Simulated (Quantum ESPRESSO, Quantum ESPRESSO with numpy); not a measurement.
# Carriers in Cu3TeBr (invented, antiperovskite type), part 7 of 7

Wanted: the gap, valleys, effective masses and constant-relaxation-time transport of Cu3TeBr (invented, antiperovskite type).

Quantum ESPRESSO 7.5; DFT PBE, scalar-relativistic, plane waves, SG15 norm-conserving pseudopotentials.

So far. Step 4 (Ground state): At this level the gap is 1.33 eV on the k-mesh of the self-consistent run, which can miss the band edges. Step 6 (Bands along a path): On this path the gap is direct, 1.33 eV, with the valence top at M and the conduction bottom at M. The relaxed cell has a = 4.966 Å (conventional setting).

## Step 9: Effective masses

Central differences along 13 directions give the curvature at each extremum. Two step lengths are used, which the caption names.

File bands.in:

```
 &control
  verbosity = 'high'
    calculation='bands',
    prefix='x',
    outdir='./tmp',
    pseudo_dir='./pseudo',
 /
 &system
  nbnd = 51
    ibrav=0,
    nat=5,
    ntyp=3,
    ecutwfc=80.0,
    occupations='fixed',
 /
 &electrons
  diago_full_acc = .true.
  diago_thr_init = 1.0d-9
    conv_thr=1.0d-12,
    mixing_beta=0.7,
    electron_maxstep=100,
 /
ATOMIC_SPECIES
 Br     79.9040  Br.upf
 Te    127.6000  Te.upf
 Cu     63.5460  Cu.upf
CELL_PARAMETERS angstrom
     4.966254401    0.000000000    0.000000000
     0.000000000    4.966254401    0.000000000
     0.000000000    0.000000000    4.966254401
ATOMIC_POSITIONS crystal
 Br     0.000000000   0.000000000   0.000000000
 Te     0.500000000   0.500000000   0.500000000
 Cu     0.500000000   0.500000000   0.000000000
 Cu     0.500000000   0.000000000   0.500000000
 Cu     0.000000000   0.500000000   0.500000000
K_POINTS crystal
 212
   0.000000000 -0.500000000 -0.500000000 1
   0.031616157 -0.500000000 -0.500000000 1
   0.000000000 -0.468383843 -0.500000000 1
   0.000000000 -0.500000000 -0.468383843 1
   0.022355999 -0.477644001 -0.500000000 1
   0.022355999 -0.522355999 -0.500000000 1
   0.022355999 -0.500000000 -0.477644001 1
   0.022355999 -0.500000000 -0.522355999 1
      [... 204 more points cut here ...]
```

Launch:

```
> OMP_NUM_THREADS=1 mpirun -n 4 pw.x -nk 4 -in bands.in > bands.out
```

The program printed:

```text
[banner, memory and clock lines left out]
Program PWSCF v.7.5

     Atomic positions and unit cell read from directory:
     ./tmp/x.save/

     Message from routine setup:
     using ibrav=0 with symmetry is DISCOURAGED, use correct ibrav instead

     G-vector sticks info

     bravais-lattice index     =            0
     lattice parameter (alat)  =       9.3849  a.u.
     unit-cell volume          =     826.5773 (a.u.)^3
     number of atoms/cell      =            5
     number of atomic types    =            3
     number of electrons       =        80.00
     number of Kohn-Sham states=           51
     kinetic-energy cutoff     =      80.0000  Ry
     charge density cutoff     =     320.0000  Ry
     Exchange-correlation= PBE
                           (   1   4   3   4   0   0   0)

     celldm(1)=   9.384861  celldm(2)=   0.000000  celldm(3)=   0.000000
     celldm(4)=   0.000000  celldm(5)=   0.000000  celldm(6)=   0.000000

     crystal axes: (cart. coord. in units of alat)
               a(1) = (   1.000000   0.000000   0.000000 )
               a(2) = (   0.000000   1.000000   0.000000 )
               a(3) = (   0.000000   0.000000   1.000000 )

     reciprocal axes: (cart. coord. in units 2 pi/alat)
               b(1) = (  1.000000  0.000000  0.000000 )
               b(2) = (  0.000000  1.000000  0.000000 )
               b(3) = (  0.000000  0.000000  1.000000 )

     PseudoPot. # 1 for Br read from file:
     ./pseudo/Br.upf
     Pseudo is Norm-conserving, Zval =  7.0
     Using radial grid of  602 points,  6 beta functions with:
                l(1) =   0
                l(2) =   0
                l(3) =   1
                l(4) =   1
                l(5) =   2
                l(6) =   2

     PseudoPot. # 2 for Te read from file:
     ./pseudo/Te.upf
     Pseudo is Norm-conserving, Zval = 16.0
     Using radial grid of  602 points,  6 beta functions with:
                l(1) =   0
                l(2) =   0
                l(3) =   1
                l(4) =   1
                l(5) =   2
                l(6) =   2

     PseudoPot. # 3 for Cu read from file:
     ./pseudo/Cu.upf
     Pseudo is Norm-conserving, Zval = 19.0
     Using radial grid of  602 points,  6 beta functions with:
                l(1) =   0
                l(2) =   0
                l(3) =   1
                l(4) =   1
                l(5) =   2
                l(6) =   2

     atomic species   valence    mass     pseudopotential
     Br                7.00    79.90400     Br( 1.00)
     Te               16.00   127.60000     Te( 1.00)
     Cu               19.00    63.54600     Cu( 1.00)

     48 Sym. Ops., with inversion, found

   Cartesian axes

     site n.     atom                  positions (alat units)
         1        Br     tau(   1) = (   0.0000000   0.0000000   0.0000000  )
         2        Te     tau(   2) = (   0.5000000   0.5000000   0.5000000  )
         3        Cu     tau(   3) = (   0.5000000   0.5000000   0.0000000  )
         4        Cu     tau(   4) = (   0.5000000   0.0000000   0.5000000  )
         5        Cu     tau(   5) = (   0.0000000   0.5000000   0.5000000  )

   Crystallographic axes

     site n.     atom                  positions (cryst. coord.)
         1        Br     tau(   1) = (  0.0000000  0.0000000  0.0000000  )
         2        Te     tau(   2) = (  0.5000000  0.5000000  0.5000000  )
         3        Cu     tau(   3) = (  0.5000000  0.5000000  0.0000000  )
         4        Cu     tau(   4) = (  0.5000000  0.0000000  0.5000000  )
         5        Cu     tau(   5) = (  0.0000000  0.5000000  0.5000000  )

     number of k points=   212
                       cart. coord. in units 2pi/alat
        k(    1) = (   0.0000000  -0.5000000  -0.5000000), wk =   0.0094340
        k(    2) = (   0.0316162  -0.5000000  -0.5000000), wk =   0.0094340
        k(    3) = (   0.0000000  -0.4683838  -0.5000000), wk =   0.0094340
        k(    4) = (   0.0000000  -0.5000000  -0.4683838), wk =   0.0094340
        k(    5) = (   0.0223560  -0.4776440  -0.5000000), wk =   0.0094340
        k(    6) = (   0.0223560  -0.5223560  -0.5000000), wk =   0.0094340
        [...]

                       cryst. coord.
        k(    1) = (   0.0000000  -0.5000000  -0.5000000), wk =   0.0094340
        k(    2) = (   0.0316162  -0.5000000  -0.5000000), wk =   0.0094340
        k(    3) = (   0.0000000  -0.4683838  -0.5000000), wk =   0.0094340
        k(    4) = (   0.0000000  -0.5000000  -0.4683838), wk =   0.0094340
        k(    5) = (   0.0223560  -0.4776440  -0.5000000), wk =   0.0094340
        k(    6) = (   0.0223560  -0.5223560  -0.5000000), wk =   0.0094340
        [...]

     Dense  grid:    79885 G-vectors     FFT dimensions: (  54,  54,  54)

     Dynamical RAM for                 wfc:       7.77 MB

     Dynamical RAM for     wfc (w. buffer):       7.77 MB

     Dynamical RAM for           str. fact:       3.66 MB

     Dynamical RAM for           local pot:       0.00 MB

     Dynamical RAM for          nlocal pot:      13.72 MB

     Dynamical RAM for                qrad:       4.31 MB

     Dynamical RAM for          rho,v,vnew:       7.26 MB

     Dynamical RAM for           G-vectors:       5.18 MB

     Dynamical RAM for          h,s,v(r/c):       0.48 MB

     Dynamical RAM for          <psi|beta>:       0.07 MB

     Dynamical RAM for                 psi:      15.55 MB

     Dynamical RAM for                hpsi:      15.55 MB

     Dynamical RAM for      wfcinit/wfcrot:      15.61 MB

     The potential is recalculated from file :
     ./tmp/x.save/charge-density

     Starting wfcs are random

     Band Structure Calculation
     Davidson diagonalization with overlap

     Computing kpt #:     1  of    53 on this pool

     Computing kpt #:     2  of    53 on this pool

     Computing kpt #:     3  of    53 on this pool

     Computing kpt #:     4  of    53 on this pool

     Computing kpt #:     5  of    53 on this pool

     Computing kpt #:     6  of    53 on this pool

     Computing kpt #:     7  of    53 on this pool

     Computing kpt #:     8  of    53 on this pool

     Computing kpt #:     9  of    53 on this pool

     Computing kpt #:    10  of    53 on this pool

     Computing kpt #:    11  of    53 on this pool

     Computing kpt #:    12  of    53 on this pool

     Computing kpt #:    13  of    53 on this pool

     Computing kpt #:    14  of    53 on this pool

     Computing kpt #:    15  of    53 on this pool

     Computing kpt #:    16  of    53 on this pool

[...]
Computing kpt #:    46  of    53 on this pool

     Computing kpt #:    47  of    53 on this pool

     Computing kpt #:    48  of    53 on this pool

     Computing kpt #:    49  of    53 on this pool

     Computing kpt #:    50  of    53 on this pool

     Computing kpt #:    51  of    53 on this pool

     Computing kpt #:    52  of    53 on this pool

     Computing kpt #:    53  of    53 on this pool

     ethr =  1.00E-09,  avg # of iterations = 57.0

     End of band structure calculation

          k = 0.0000-0.5000-0.5000 (  9972 PWs)   bands (ev):

  -103.9297-103.9297-103.9297 -61.5153 -61.5147 -61.5144 -61.2612 -61.2607
   -61.2607 -61.2607 -61.2607 -61.2603 -29.6906 -29.6876 -29.6469 -29.6469
   -29.6468  -6.0411  -4.4259   2.0592   2.0592   3.7290   4.9140   4.9140
     5.2464   5.5468   5.5468   5.6836   5.6930   5.6930   5.7416   6.0044
     6.0119   6.1085   6.1261   6.1261   6.7184   6.7379   7.2406   7.2406
     8.5661   9.2033  11.7965  11.7965  14.2543  14.2543  14.5259  14.5259
    14.5446  15.3940  17.3502

          k = 0.0316-0.5000-0.5000 ( 10020 PWs)   bands (ev):

  -103.9297-103.9297-103.9297 -61.5153 -61.5147 -61.5144 -61.2612 -61.2608
   -61.2608 -61.2607 -61.2607 -61.2603 -29.6905 -29.6876 -29.6469 -29.6469
   -29.6468  -6.0409  -4.4238   2.0602   2.0602   3.7084   4.9146   4.9146
     5.2454   5.5476   5.5476   5.6808   5.6927   5.6927   5.7404   6.0041
     6.0131   6.1084   6.1260   6.1260   6.7056   6.7330   7.2351   7.2351
     8.6108   9.2256  11.7825  11.7825  14.2791  14.2791  14.5333  14.5333
    14.5454  15.3950  17.3563

          k = 0.0000-0.4684-0.5000 ( 10020 PWs)   bands (ev):

  -103.9297-103.9297-103.9297 -61.5153 -61.5147 -61.5144 -61.2612 -61.2607
   -61.2607 -61.2607 -61.2607 -61.2603 -29.6906 -29.6876 -29.6469 -29.6469
   -29.6468  -6.0414  -4.4283   2.0613   2.0720   3.7307   4.9106   4.9164
     5.2455   5.5435   5.5486   5.6707   5.6929   5.7062   5.7442   6.0041
     6.0123   6.1081   6.1245   6.1260   6.7160   6.7332   7.2263   7.2372
     8.5749   9.2289  11.8049  11.8098  14.0858  14.2253  14.2501  14.5173
    14.8327  15.5627  17.3292

          k = 0.0000-0.5000-0.4684 ( 10020 PWs)   bands (ev):

  -103.9297-103.9297-103.9297 -61.5153 -61.5147 -61.5144 -61.2612 -61.2607
   -61.2607 -61.2607 -61.2607 -61.2603 -29.6906 -29.6876 -29.6469 -29.6469
   -29.6468  -6.0414  -4.4283   2.0613   2.0720   3.7307   4.9106   4.9164
     5.2455   5.5435   5.5486   5.6707   5.6929   5.7062   5.7442   6.0041
     6.0123   6.1081   6.1245   6.1260   6.7160   6.7332   7.2263   7.2372
     8.5749   9.2289  11.8049  11.8098  14.0858  14.2253  14.2501  14.5173
    14.8327  15.5627  17.3292

     [... levels at further points cut ...]
          k = 0.3482 0.2752 0.2752 (  9974 PWs)   bands (ev):

  -103.9297-103.9297-103.9297 -61.5154 -61.5145 -61.5145 -61.2610 -61.2610
   -61.2610 -61.2605 -61.2605 -61.2605 -29.6895 -29.6888 -29.6469 -29.6469
   -29.6469  -6.0463  -4.4446   2.4049   2.6887   2.7406   4.9065   5.0728
     5.1230   5.4939   5.5220   5.6510   5.7068   5.7233   5.7678   5.9189
     6.0278   6.0418   6.1196   6.1451   6.2135   6.7350   6.8917   7.1033
    10.6190  10.8921  11.0951  11.4033  11.7149  12.2495  15.4406  15.8269
    16.0422  17.0086  17.4444

     XML data file, pseudopotentials, collected wavefunctions
```

Run time: 10 min. Hardware: 4 MPI ranks of Arm Neoverse V2, shared host; peak memory 0.11 GiB.

Numbers from this step:

| Item | Value |
| --- | --- |
| gap | 1.325 eV |
| least direct gap at the extrema | 1.325 eV |

Principal masses from central differences at 0.008 and 0.03 1/Å; none where several bands meet, where no mass tensor could be fitted or where the gap at the point is too small for a parabola; 0.04 and 0.08 1/Å away from Γ, extrapolated to zero step, since the plane-wave count jumps with k. Band extrema:

```csv
band,point,k1,k2,k3,valleys in the zone,degeneracy,E - E_VBM (eV),direct gap there (eV),m1 (m_e),m2 (m_e),m3 (m_e),DOS mass of one valley (m_e),conductivity mass (m_e),non-parabolicity (1/eV)
conduction,M,0,0.5,0.5,3,1,1.325,1.325,0.135,0.693,0.693,0.402,0.292,-
conduction,Γ,0,0,0,1,2,1.38,2.42,-,-,-,-,-,-
valence,M,0,0.5,0.5,3,2,0,1.325,-,-,-,-,-,-
valence,Γ-R 0.62,0.3117,0.3117,0.3117,8,1,-0.1267,3.483,0.438,7.24,7.24,2.84,1.17,-
```

Cartesian directions of the cell. Directional masses, by row:

```csv
band,point,branch from the edge,offset from the edge (eV),m along 100 (m_e),m along 010 (m_e),m along 001 (m_e),m along 110 (m_e),m along 101 (m_e),m along 011 (m_e),m along 111 (m_e)
conduction,M,1,0,0.135,0.692,0.692,0.226,0.226,0.693,0.292
conduction,Γ,1,0,2.66,2.66,2.66,0.923,0.923,0.923,0.552
conduction,Γ,2,0,0.308,0.308,0.308,0.395,0.395,0.395,0.552
valence,M,1,0,1.11,1.79,1.79,1.38,1.38,2.21,1.66
valence,M,2,0,1.11,0.421,0.421,0.612,0.612,0.403,0.513
valence,Γ-R 0.62,1,0,1.17,1.17,1.17,0.638,0.638,0.638,0.438
```

The band alignment (eV, zero at the valence-band maximum):

```csv
,energy (eV)
conduction M,1.33
conduction Γ,1.38
conduction Γ,1.38
valence M,0.00
valence M,0.00
valence Γ-R 0.62,-0.13
```

The refined gap is 1.325 eV, within a few meV of the value on the ground-state mesh. Spin–orbit coupling is left out, and with these heavy atoms it can move the edges and change the masses.

## Step 10: Boltzmann transport at constant relaxation time

The bands are interpolated by star functions and summed on a fine mesh. With rigid bands and one relaxation time τ, the Seebeck coefficient is free of τ and the conductivities scale with it.

This step: DFT PBE, scalar-relativistic, plane waves, SG15 norm-conserving pseudopotentials (Quantum ESPRESSO with numpy post-processing).

Numbers from this step:

```
hole density-of-states mass at 300 K     : 4.54 m_e, all valleys
electron density-of-states mass at 300 K : 1.06 m_e, all valleys; rough where light
gap used                                 : 1.325 eV
```

Rigid bands, constant relaxation time; rows that the mesh does not resolve are left out; x, y and z agree. Transport, by row, the first 40 of 48 rows:

```csv
T (K),"doping (cm^-3, + holes)",mu - E_VBM (eV),S x (uV/K),sigma/tau x (1/(Ω m s)),kappa_e/tau x (W/(m K s)),S² sigma/tau x (W/(m K² s)),"R_H, B along z (cm³/C)",Lorenz number (1e-8 V²/K²),conductivity mass (m_e),minority/majority carriers,mean S with tau ~ 1/DOS (uV/K)
300,-1.00e21,1.54,-58,5.68e19,3.94e14,1.91e11,-0.00383,2.31,0.496,3.30e-27,-23.6
300,-3.00e20,1.436,-106.5,1.86e19,1.24e14,2.11e11,-0.0145,2.22,0.453,6.10e-25,-57.5
300,-1.00e20,1.379,-166.3,6.63e18,4.37e13,1.83e11,-0.0457,2.2,0.425,1.70e-23,-92.2
300,-3.00e19,1.335,-246.2,2.11e18,1.39e13,1.28e11,-0.153,2.21,0.401,3.10e-22,-157.8
300,-1.00e19,1.302,-331.1,7.19e17,4.76e12,7.88e10,-0.46,2.2,0.392,3.30e-21,-240.1
300,-3.00e18,1.269,-431,2.18e17,1.44e12,4.04e10,-1.53,2.2,0.388,3.90e-20,-339.4
300,-1.00e18,1.24,-524.5,7.28e16,4.81e11,2.00e10,-4.6,2.2,0.387,3.60e-19,-432.8
300,-1.00e17,1.18,-722.4,7.29e15,4.81e10,3.80e9,-46,2.2,0.387,3.60e-17,-630.6
300,1.00e17,0.2015,898,1.85e15,1.20e10,1.49e9,67.2,2.17,1.52,3.60e-17,818.2
300,1.00e18,0.142,699.6,1.85e16,1.20e11,9.05e9,6.72,2.17,1.52,3.60e-19,619.8
300,3.00e18,0.1135,605.1,5.54e16,3.61e11,2.03e10,2.24,2.17,1.52,4.00e-20,525.3
300,1.00e19,0.0822,501.7,1.85e17,1.20e12,4.65e10,0.67,2.17,1.53,3.60e-21,422
300,3.00e19,0.0531,408.3,5.52e17,3.61e12,9.20e10,0.222,2.18,1.53,3.90e-22,328.4
300,1.00e20,0.0199,308.6,1.82e18,1.20e13,1.73e11,0.0657,2.21,1.55,3.20e-23,228.6
300,3.00e20,-0.0142,225,5.29e18,3.59e13,2.68e11,0.021,2.26,1.6,2.80e-24,144.1
300,1.00e21,-0.0613,152.2,1.63e19,1.13e14,3.77e11,0.00534,2.32,1.73,1.40e-25,69.9
600,-1.00e21,1.522,-112,5.42e19,7.18e14,6.80e11,-0.00379,2.21,0.52,1.60e-13,-52.8
600,-3.00e20,1.407,-182.8,1.77e19,2.23e14,5.91e11,-0.0138,2.11,0.478,4.80e-12,-110.5
600,-1.00e20,1.331,-262.5,6.12e18,7.64e13,4.22e11,-0.0431,2.08,0.46,6.30e-11,-178.3
600,-3.00e19,1.261,-359.1,1.87e18,2.33e13,2.41e11,-0.145,2.07,0.452,8.00e-10,-268.8
600,-1.00e19,1.202,-451.4,6.28e17,7.82e12,1.28e11,-0.438,2.07,0.449,7.50e-9,-359.2
600,-3.00e18,1.139,-554.3,1.89e17,2.35e12,5.80e10,-1.46,2.07,0.448,8.50e-8,-461.4
600,-1.00e18,1.082,-648.7,6.30e16,7.84e11,2.65e10,-4.39,2.07,0.447,7.70e-7,-555.6
600,-1.00e17,0.963,-847,6.30e15,7.89e10,4.52e9,-43.9,2.09,0.447,7.70e-5,-753.8
600,1.00e17,0.4733,1017,1.52e15,1.76e10,1.57e9,43.7,1.93,1.85,7.70e-5,932.7
600,1.00e18,0.3542,819,1.52e16,1.56e11,1.02e10,4.38,1.7,1.85,7.70e-7,740.5
600,3.00e18,0.2974,724.4,4.56e16,4.66e11,2.39e10,1.46,1.7,1.85,8.60e-8,645.9
600,1.00e19,0.2351,620.7,1.52e17,1.55e12,5.86e10,0.437,1.7,1.85,7.70e-9,542.3
600,3.00e19,0.178,526.3,4.56e17,4.65e12,1.26e11,0.145,1.7,1.86,8.50e-10,448.2
600,1.00e20,0.1148,423.6,1.51e18,1.54e13,2.71e11,0.0429,1.7,1.86,7.50e-11,346.3
600,3.00e20,0.0553,331.6,4.49e18,4.54e13,4.94e11,0.0137,1.69,1.88,7.90e-12,256.9
600,1.00e21,-0.0158,235.6,1.45e19,1.43e14,8.04e11,0.00349,1.65,1.94,6.00e-13,170.5
900,-1.00e21,1.493,-155.5,5.14e19,9.37e14,1.24e12,-0.00359,2.02,0.548,8.80e-9,-91.8
900,-3.00e20,1.359,-238.8,1.65e19,2.96e14,9.41e11,-0.0131,1.99,0.512,1.60e-7,-160.5
900,-1.00e20,1.26,-325.5,5.64e18,1.01e14,5.98e11,-0.0403,1.98,0.5,1.80e-6,-240.5
900,-3.00e19,1.162,-426,1.71e18,3.05e13,3.10e11,-0.136,1.98,0.495,2.10e-5,-338
900,-1.00e19,1.075,-519.6,5.72e17,1.03e13,1.54e11,-0.409,2,0.493,1.90e-4,-430.7
900,-3.00e18,0.9816,-622,1.72e17,3.35e12,6.66e10,-1.36,2.16,0.492,0.0021,-533.5
900,-1.00e18,0.8976,-707.7,5.86e16,1.88e12,2.93e10,-3.98,3.57,0.49,0.018,-625.5
900,-1.00e17,0.7702,-657.5,1.26e16,4.12e12,5.45e9,-16.4,36.3,-,0.49,-738.3
```

Mean of the diagonal. The Seebeck coefficient by p-type doping:

```csv
p-type doping (cm^-3),300 K (μV/K),600 K (μV/K),900 K (μV/K)
1.0e17,898,1017,-298
1.0e18,700,819,722
3.0e18,605,724,752
1.0e19,502,621,664
3.0e19,408,526,571
1.0e20,309,424,467
3.0e20,225,332,373
1.0e21,152,236,271
```

The density of states has structure finer than the step of the table below, so its rows give means over 0.1 eV, whole bins alone (the curve runs from -1.5 to 2.82 eV). Peaks (eV: height): -1.14: 67.2, -0.58: 18.2.

Table of density of states by energy, zero at the valence-band maximum; means over each step:

```csv
energy (eV),density of states (states/eV/cell)
-1.4,21.7
-1.3,26.6
-1.2,40.7
-1.1,35.0
-1.0,6.78
-0.9,6.40
-0.8,7.22
-0.7,10.4
-0.6,13.2
-0.5,6.57
-0.4,5.50
-0.3,6.77
-0.2,8.07
-0.1,5.01
0.0,0.575
0.1,0
0.2,0
0.3,0
0.4,0
0.5,0
0.6,0
0.7,0
0.8,0
0.9,0
1.0,0
1.1,0
1.2,0
1.3,0.0200
1.4,0.386
1.5,0.875
1.6,1.44
1.7,2.46
1.8,3.09
1.9,2.04
2.0,1.52
2.1,1.39
2.2,1.37
2.3,1.42
2.4,1.57
2.5,1.70
2.6,1.81
2.7,2.01
```

Settings: bands on 10×10×10 points, 416 star functions (5 a point), sums on 70×70×70; no shift of the gap.

The thermal density-of-states mass of electrons, 1.1 mₑ, differs from 0.84 mₑ from the curvature and the valley count: further valleys within a few kT add their states.

## Step 11: What came out

```json
{
 "gap": "1.325 eV, direct",
 "valence-band maximum": "M",
 "conduction-band minimum": "M",
 "electron masses (mₑ)": "0.135, 0.693, 0.693",
 "electron valleys": "3",
 "hole valleys": "3",
 "hole masses along [100], from the top branch down (mₑ)": "1.11, 1.11",
 "hole masses along [111], from the top branch down (mₑ)": "1.66, 0.513",
 "Seebeck coefficient at 300 K, n-type 1e19 cm⁻³ (x, y, z)": "-331, -331, -331 µV/K",
 "Seebeck coefficient at 300 K, p-type 1e19 cm⁻³ (x, y, z)": "502, 502, 502 µV/K"
}
```

In words: Cu3TeBr (invented, antiperovskite type) has a direct gap of 1.33 eV at this level, from M to M, with conductivity masses of 0.29 mₑ (from the curvature) for electrons and 1.5 mₑ (thermal average) for holes. The thermal electron mass at 300 K is 0.39 mₑ, far from the curvature value, so the band is not a simple parabola over kT or further valleys take part. The conduction valley is strongly anisotropic: its heaviest mass is 5.1 times its lightest. A second conduction valley lies only 0.054 eV higher, within a few kT at 300 K, so it holds a share of the electrons that grows with its mass, and the mass of the lowest valley alone does not describe them. The valence top is 2-fold degenerate, so holes have several branches whose masses depend on direction. At 1e20 cm⁻³ and 300 K the power factor over τ is about equal for electrons and holes. At low doping and high temperature, carriers excited across this gap cut the Seebeck coefficient and raise the Lorenz number. Between 1e17 and 1e18 cm⁻³ the Seebeck coefficient of holes falls by 198 µV/K, the (k/e) ln 10 = 198 µV/K a decade of a non-degenerate gas. At 300 K and 1e18 cm⁻³ the holes give a Lorenz number of 2.17e-8 V²/K², against 1.86e-8 for one parabolic band: non-parabolic or further bands raise it, and so does an edge that the interpolation resolves poorly, so the value is rough. At 300 K and 1e18 cm⁻³ the electrons give a Lorenz number of 2.20e-8 V²/K², against 1.86e-8 for one parabolic band: non-parabolic or further bands raise it, and so does an edge that the interpolation resolves poorly, so the value is rough. Semilocal functionals usually give gaps that are too small, and light masses that are too light along with them. Spin–orbit coupling is left out, which can shift and split bands of the heavier elements. The structure was built on a prototype and is not known to exist; its stability against other structures was not tested. An elastic constant combination is negative: this structure is mechanically unstable.

[Launcher and loader lines and one remark on files are left out of these logs.]

[Logs are printed without paths, hosts, clocks, repeated set-up lines and the standing remarks that a program may print on its own settings, such as how far it seeks lower states.]

[Hosts, paths, dates, database ids (printed as entryN), source tags and the programs' standing remarks are cut or masked in the printed files.]
